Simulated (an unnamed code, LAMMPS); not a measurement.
# Molecular dynamics of amorphous carbon (64 atoms), part 2 of 3

How do the atoms of amorphous carbon (64 atoms) move, and what local order do they keep?

unnamed code; Kohn-Sham DFT, revPBE, PAW (set soft_2), plane waves.

The cell: 64 C. The quench rate of 100 K/ps is orders of magnitude faster than experiment. The starting topology of bonds comes from the classical model.

So far. Step 3 (Single point at the start): Neighbours are counted within 1.85 Å (C-C).

## Step 4: Dynamics started at 600 K

Without a thermostat the total energy must stay constant, which tests forces and time step. The time step is 1.0 fs.

Input file input.yaml:

```yaml
crystal:
  lattice:
    - [7.5903, 0.0, 0.0]
    - [0.0, 7.5903, 0.0]
    - [0.0, 0.0, 7.5903]
  atoms:
    [... the 64 atom lines of step 3 ...]
kpoints:
  mp_grid: { grid: [1, 1, 1] }
hamiltonian:
  xc: revpbe
scf:
  occupations: { method: gaussian, width: 0.05 }
output:
  forces: true
md:
  timestep: 1.0
  n_steps: 112
  ensemble: nve
  temperature: 600
  initial_velocities: maxwell_boltzmann
  seed: 4022
```

Started as:

```console
dft run input.yaml --threads 4 --pin off --max-ram 8192MiB --backend cpu --events-out ev --progress --plain --runs-dir out
```

Numbers of over 12 decimals in the logs are rounded to 6 here.

Output:

```text
Warning: md: disabling space-group detection — thermal motion breaks the input geometry's symmetry, so no spatial operation reduces the k-mesh or symmetrises the density; time reversal is kept, so that k and −k are solved as one point where they differ and the mesh holds both, and exact exchange and, on two spinor components, a DFT+U term hold to it where the run has them: [...]
[...]
Crystal: 64 atoms, lattice volume = 437.297 Å³
Basis set: ecut = 420 eV, 8409 PW (Γ), exchange–correlation on 108×108×108 points (8 copies of the dense FFT grid, shifted against one another)
Bands: 192, of which v1, the nominal top of the filled ones, is band 128 counted from 1 (127 counted from 0)
Symmetry: 1 space group operations
k-points: 1
[...]
SCF iter   1: F=—  HF=-16056.134273 eV  |F-HF|=—  |Δ(HF+E_count)|=         —  Δρ=2.05e-2  dr2=3.07e0  ethr=1.77e-3  ⟨swp⟩=6.0  Hψ=783  notcnv=0  defer=41
[...]
SCF iter   9: F=-16055.745676 eV  HF=-16055.745676 eV  |F-HF|=1.92e-8  |Δ(HF+E_count)|=   3.82e-8  Δρ=2.24e-6  dr2=3.41e-8  ethr=2.50e-11  ⟨swp⟩=4.0  Hψ=538  notcnv=0
SCF 1 converged in 9 iterations: F = -16055.745676 eV  dr2 = 3.41e-8
[...]
md step     0: t =     0.00 fs  T =   600.0 K  F+E_penalty+E_count = -16055.74567647 eV  E_kin = 4.886028 eV  conserved = -16050.85964852 eV  (9 SCF iters)
[...]
md step     1: t =     1.00 fs  T =   602.5 K  F+E_penalty+E_count = -16055.76601887 eV  E_kin = 4.906567 eV  conserved = -16050.85945222 eV  (8 SCF iters)
[...]
md step     2: t =     2.00 fs  T =   610.4 K  F+E_penalty+E_count = -16055.83138523 eV  E_kin = 4.970987 eV  conserved = -16050.86039796 eV  (8 SCF iters)
md step     3: t =     3.00 fs  T =   622.0 K  F+E_penalty+E_count = -16055.92788268 eV  E_kin = 5.065335 eV  conserved = -16050.86254801 eV  (8 SCF iters)
md step     4: t =     4.00 fs  T =   633.7 K  F+E_penalty+E_count = -16056.02553163 eV  E_kin = 5.160374 eV  conserved = -16050.86515770 eV  (7 SCF iters)
md step     5: t =     5.00 fs  T =   641.2 K  F+E_penalty+E_count = -16056.08896432 eV  E_kin = 5.221901 eV  conserved = -16050.86706286 eV  (5 SCF iters)
md step     6: t =     6.00 fs  T =   642.0 K  F+E_penalty+E_count = -16056.09520310 eV  E_kin = 5.228078 eV  conserved = -16050.86712529 eV  (5 SCF iters)
md step     7: t =     7.00 fs  T =   636.8 K  F+E_penalty+E_count = -16056.05042672 eV  E_kin = 5.185448 eV  conserved = -16050.86497866 eV  (4 SCF iters)
md step     8: t =     8.00 fs  T =   630.3 K  F+E_penalty+E_count = -16055.99410561 eV  E_kin = 5.132411 eV  conserved = -16050.86169446 eV  (4 SCF iters)
md step     9: t =     9.00 fs  T =   629.1 K  F+E_penalty+E_count = -16055.98203830 eV  E_kin = 5.122817 eV  conserved = -16050.85922124 eV  (4 SCF iters)
md step    10: t =    10.00 fs  T =   638.3 K  F+E_penalty+E_count = -16056.05710538 eV  E_kin = 5.198299 eV  conserved = -16050.85880611 eV  (7 SCF iters)
md step    11: t =    11.00 fs  T =   659.4 K  F+E_penalty+E_count = -16056.23015196 eV  E_kin = 5.370000 eV  conserved = -16050.86015199 eV  (4 SCF iters)
md step    12: t =    12.00 fs  T =   690.2 K  F+E_penalty+E_count = -16056.48276520 eV  E_kin = 5.620400 eV  conserved = -16050.86236553 eV  (4 SCF iters)
md step    13: t =    13.00 fs  T =   726.3 K  F+E_penalty+E_count = -16056.77973294 eV  E_kin = 5.914598 eV  conserved = -16050.86513481 eV  (4 SCF iters)
md step    14: t =    14.00 fs  T =   762.2 K  F+E_penalty+E_count = -16057.07528941 eV  E_kin = 6.206806 eV  conserved = -16050.86848379 eV  (4 SCF iters)
md step    15: t =    15.00 fs  T =   791.3 K  F+E_penalty+E_count = -16057.31535612 eV  E_kin = 6.443480 eV  conserved = -16050.87187588 eV  (4 SCF iters)
md step    16: t =    16.00 fs  T =   807.2 K  F+E_penalty+E_count = -16057.44709062 eV  E_kin = 6.572989 eV  conserved = -16050.87410161 eV  (4 SCF iters)
md step    17: t =    17.00 fs  T =   806.0 K  F+E_penalty+E_count = -16057.43721339 eV  E_kin = 6.563232 eV  conserved = -16050.87398090 eV  (4 SCF iters)
md step    18: t =    18.00 fs  T =   788.2 K  F+E_penalty+E_count = -16057.28943073 eV  E_kin = 6.418356 eV  conserved = -16050.87107495 eV  (4 SCF iters)
md step    19: t =    19.00 fs  T =   759.4 K  F+E_penalty+E_count = -16057.05050043 eV  E_kin = 6.184478 eV  conserved = -16050.86602228 eV  (4 SCF iters)
md step    20: t =    20.00 fs  T =   729.3 K  F+E_penalty+E_count = -16056.79968896 eV  E_kin = 5.939162 eV  conserved = -16050.86052730 eV  (9 SCF iters)
md step    21: t =    21.00 fs  T =   708.0 K  F+E_penalty+E_count = -16056.62239873 eV  E_kin = 5.765587 eV  conserved = -16050.85681138 eV  (5 SCF iters)
md step    22: t =    22.00 fs  T =   702.5 K  F+E_penalty+E_count = -16056.57686528 eV  E_kin = 5.720427 eV  conserved = -16050.85643856 eV  (4 SCF iters)
md step    23: t =    23.00 fs  T =   713.7 K  F+E_penalty+E_count = -16056.67098080 eV  E_kin = 5.811711 eV  conserved = -16050.85926951 eV  (4 SCF iters)
[...]
md step   105: t =   105.00 fs  T =  1071.4 K  F+E_penalty+E_count = -16059.59135475 eV  E_kin = 8.724770 eV  conserved = -16050.86658476 eV  (3 SCF iters)
md step   106: t =   106.00 fs  T =  1078.3 K  F+E_penalty+E_count = -16059.64578009 eV  E_kin = 8.781053 eV  conserved = -16050.86472668 eV  (4 SCF iters)
md step   107: t =   107.00 fs  T =  1092.0 K  F+E_penalty+E_count = -16059.75806117 eV  E_kin = 8.892701 eV  conserved = -16050.86536021 eV  (4 SCF iters)
md step   108: t =   108.00 fs  T =  1111.4 K  F+E_penalty+E_count = -16059.91895624 eV  E_kin = 9.050702 eV  conserved = -16050.86825415 eV  (4 SCF iters)
md step   109: t =   109.00 fs  T =  1131.3 K  F+E_penalty+E_count = -16060.08490739 eV  E_kin = 9.212807 eV  conserved = -16050.87210029 eV  (4 SCF iters)
md step   110: t =   110.00 fs  T =  1144.7 K  F+E_penalty+E_count = -16060.19729369 eV  E_kin = 9.321908 eV  conserved = -16050.87538540 eV  (7 SCF iters)
md step   111: t =   111.00 fs  T =  1145.6 K  F+E_penalty+E_count = -16060.20569563 eV  E_kin = 9.328709 eV  conserved = -16050.87698639 eV  (4 SCF iters)
[...]
md step   112: t =   112.00 fs  T =  1130.9 K  F+E_penalty+E_count = -16060.08594096 eV  E_kin = 9.209655 eV  conserved = -16050.87628597 eV  (7 SCF iters)
SCF converged after 7 iterations
Free energy (F): -16060.085941 eV
[...]
Internal energy: -16060.085764 eV  (E = F + TS)
E sigma→0 (E₀):  -16060.085853 eV
Entropy (-TS):   -0.000177 eV (-0.003 meV/atom)
Fermi energy:    10.888296 eV
[...]
--- Forces (eV/Å), atoms counted from 1 ---
  atom   1  C      1.16925192    -0.23443192     0.78528336
  atom   2  C     -0.65132029     0.28563157     3.26028493
  atom   3  C     -0.55384239     1.70144493     1.14607489
  atom   4  C     -1.99508743    -3.62052024     0.66041410
  atom   5  C      2.84489606    -0.73901508     0.94811481
  atom   6  C     -1.51166264    -0.05781992     0.66176261
  atom   7  C      1.02785810    -1.25990928     1.54821076
  atom   8  C     -2.79843545     0.75159784     0.58660840
  atom   9  C     -3.26387212     5.18314925     0.30425439
  atom  10  C      2.09790726    -1.41646113     0.73650438
  atom  11  C     -1.88186210    -0.94214760    -1.14500248
  atom  12  C     -0.97487160     0.53073722    -0.53854613
  atom  13  C     -1.07893262    -1.05690771     0.18982585
  atom  14  C      0.73480518    -0.69481131    -1.49665261
[...]
atom  63  C     -1.39600103    -1.66406045     0.53106878
  atom  64  C      4.39329330     4.35777249    -0.85310512
  max |Σ_I F_I| component: 6.03e-5 eV/Å
--- MD trajectory: 112 steps, t = 0.0 → 112.0 fs ---
  final state: T = 1130.9 K   F+E_penalty+E_count = -16060.08594096 eV   E_kin = 9.209655 eV
  conserved energy: peak-to-peak 2.583e-2 eV (4.036e-4 eV/atom) over 112.0 fs
```

The job ended after 2.4 min (4 threads of Arm Neoverse V2, shared host; peak memory 0.57 GiB; 8.8 min of CPU time).

The program notes that it switched symmetry off.

Rows from the run:

| time (fs) | T (K) | potential (meV/atom) | conserved (meV/atom) |
| --- | --- | --- | --- |
| 0.0 | 600 | 0.0 | 0.00 |
| 7.0 | 637 | -4.8 | -0.08 |
| 15.0 | 791 | -24.5 | -0.19 |
| 22.0 | 702 | -13.0 | 0.05 |
| 30.0 | 829 | -29.2 | -0.10 |
| 37.0 | 893 | -37.4 | -0.14 |
| 45.0 | 1000 | -51.0 | -0.12 |
| 52.0 | 929 | -42.0 | -0.08 |
| 60.0 | 1098 | -63.7 | -0.35 |
| 67.0 | 935 | -42.7 | -0.07 |
| 75.0 | 1052 | -57.7 | -0.27 |
| 82.0 | 968 | -46.9 | -0.05 |
| 90.0 | 1015 | -52.9 | -0.08 |
| 97.0 | 990 | -49.7 | -0.09 |
| 105.0 | 1071 | -60.1 | -0.11 |
| 112.0 | 1131 | -67.8 | -0.26 |

Mean square displacement from the first frame to the last: C 0.11 Å².

Table of mean square displacement by time lag:

| time lag (fs) | mean square displacement (Å²) |
| --- | --- |
| 1.0 | 1.9e-4 |
| 3.0 | 0.00167 |
| 5.0 | 0.00448 |
| 7.0 | 0.00835 |
| 10.0 | 0.0153 |
| 12.0 | 0.0202 |
| 14.0 | 0.0250 |
| 17.0 | 0.0315 |
| 19.0 | 0.0353 |
| 21.0 | 0.0386 |
| 23.0 | 0.0415 |
| 26.0 | 0.0453 |
| 28.0 | 0.0475 |
| 30.0 | 0.0496 |
| 33.0 | 0.0523 |
| 35.0 | 0.0539 |
| 37.0 | 0.0553 |
| 39.0 | 0.0566 |
| 42.0 | 0.0583 |
| 44.0 | 0.0594 |
| 46.0 | 0.0604 |
| 49.0 | 0.0622 |
| 51.0 | 0.0634 |
| 53.0 | 0.0647 |
| 56.0 | 0.0669 |

Over the second half of 112 fs the temperature averages 1025 K with swings of 55 K r.m.s. The conserved energy stays within 0.40 meV/atom, peak to peak. The atoms reach a mean square displacement of 0.11 Å² at the end; the farthest move is 1.16 Å. The mean temperature of 1025 K lies well off the 600 K of the input: without a thermostat, the energy that the start releases heats the cell. The count of bonds goes from 105 in the first frame to 105 in the last, by one set of cutoffs: 6 pairs passed out of them and 6 came within. The run spans 0.11 ps, too short for its means to be equilibrium values.

## Step 5: Local order late in the run

The g(r) is a mean over the second half; what follows it is taken at the last frame.

Bonds before and after, by the cutoffs listed below:

| pair | bonds before | bonds after | mean before (Å) | mean after (Å) | spread before (Å) | spread after (Å) |
| --- | --- | --- | --- | --- | --- | --- |
| C-C | 105 | 105 | 1.507 | 1.509 | 0.070 | 0.092 |

Density 2.92 g/cm³, 6.833 Å³ an atom.

Mean of 16 frames. Pair distribution function in bins of 0.1 Å:

| r (Å) | total |
| --- | --- |
| 1.15 | 0.00 |
| 1.25 | 0.05 |
| 1.35 | 0.95 |
| 1.45 | 2.78 |
| 1.55 | 2.99 |
| 1.65 | 0.94 |
| 1.75 | 0.24 |
| 1.85 | 0.11 |
| 1.95 | 0.10 |
| 2.05 | 0.06 |
| 2.15 | 0.10 |
| 2.25 | 0.42 |
| 2.35 | 1.07 |
| 2.45 | 1.77 |
| 2.55 | 2.01 |
| 2.65 | 1.70 |
| 2.75 | 1.33 |
| 2.85 | 1.02 |
| 2.95 | 0.99 |
| 3.05 | 1.04 |
| 3.15 | 0.96 |
| 3.25 | 0.85 |
| 3.35 | 0.82 |
| 3.45 | 0.90 |
| 3.55 | 0.86 |
| 3.65 | 1.06 |
| 3.75 | 1.21 |

Bonds by pair of elements; cutoffs follow the first minimum of g(r), held within bounds set by covalent radii, and pairs that aren't listed don't count as bonded:

| pair A-B | cutoff (Å) | bonds | mean length (Å) | spread (Å) | shortest (Å) | B about A | A about B |
| --- | --- | --- | --- | --- | --- | --- | --- |
| C-C | 1.85 | 105 | 1.51 | 0.092 | 1.30 | 3.28 | 3.28 |

How many atoms have how many bonded neighbours:

| element | mean | 2 | 3 | 4 |
| --- | --- | --- | --- | --- |
| C | 3.28 | 1 | 44 | 19 |

Bond angles, per cent of each kind in bins of 5°:

| angle (°) | C-C-C |
| --- | --- |
| 50–55 | 0.8 |
| 55–60 | 0.0 |
| 60–65 | 0.0 |
| 65–70 | 0.0 |
| 70–75 | 0.4 |
| 75–80 | 0.0 |
| 80–85 | 0.8 |
| 85–90 | 0.8 |
| 90–95 | 1.2 |
| 95–100 | 6.1 |
| 100–105 | 8.9 |
| 105–110 | 19.4 |
| 110–115 | 18.2 |
| 115–120 | 17.0 |
| 120–125 | 13.0 |
| 125–130 | 5.3 |
| 130–135 | 4.0 |
| 135–140 | 3.2 |
| 140–145 | 0.8 |

Bond angles (no mean is given where the spread exceeds 20°):

| angle | count | mean (°) | spread (°) |
| --- | --- | --- | --- |
| C-C-C | 247 | 113 | 12.2 |

Bond length by coordination (bonds to H left out):

| element | coordination | atoms | mean bond length (Å) |
| --- | --- | --- | --- |
| C | 2 | 1 | 1.50 |
| C | 3 | 44 | 1.48 |
| C | 4 | 19 | 1.56 |

Rings of the network by King's shortest-path rule, up to 12 atoms, one path for each pair of neighbours; H, halogens, alkali and alkaline-earth atoms are left out, and the last column divides by all other atoms, bonded or not:

| ring size (atoms) | rings | per network atom |
| --- | --- | --- |
| 3 | 1 | 0.016 |
| 4 | 1 | 0.016 |
| 5 | 4 | 0.062 |
| 6 | 14 | 0.219 |
| 7 | 13 | 0.203 |
| 8 | 14 | 0.219 |
| 9 | 12 | 0.188 |
| 10 | 6 | 0.094 |
| 11 | 2 | 0.031 |

Counting bonds as in the table, 69 % of C atoms have 3 bonded neighbours. The C-C-C angle averages 113° with a spread of 12°. Read as hybridisation, 30 % of the carbon is sp3 and 69 % sp2. Bonds at C atoms with 3 neighbours average 1.48 Å, against 1.56 Å at those with 4. Rings of 6 and 8 atoms are the most common (21 % each of those counted); sizes run from 3 to 11.

(Part 2 of 3 ends here.)

[Logs are printed without paths, hosts, clocks, repeated set-up lines and the standing remarks that a program may print on its own settings, such as how far it seeks lower states.]

[Hosts, paths, dates, database ids (printed as entryN), source tags and the programs' standing remarks are cut or masked in the printed files.]
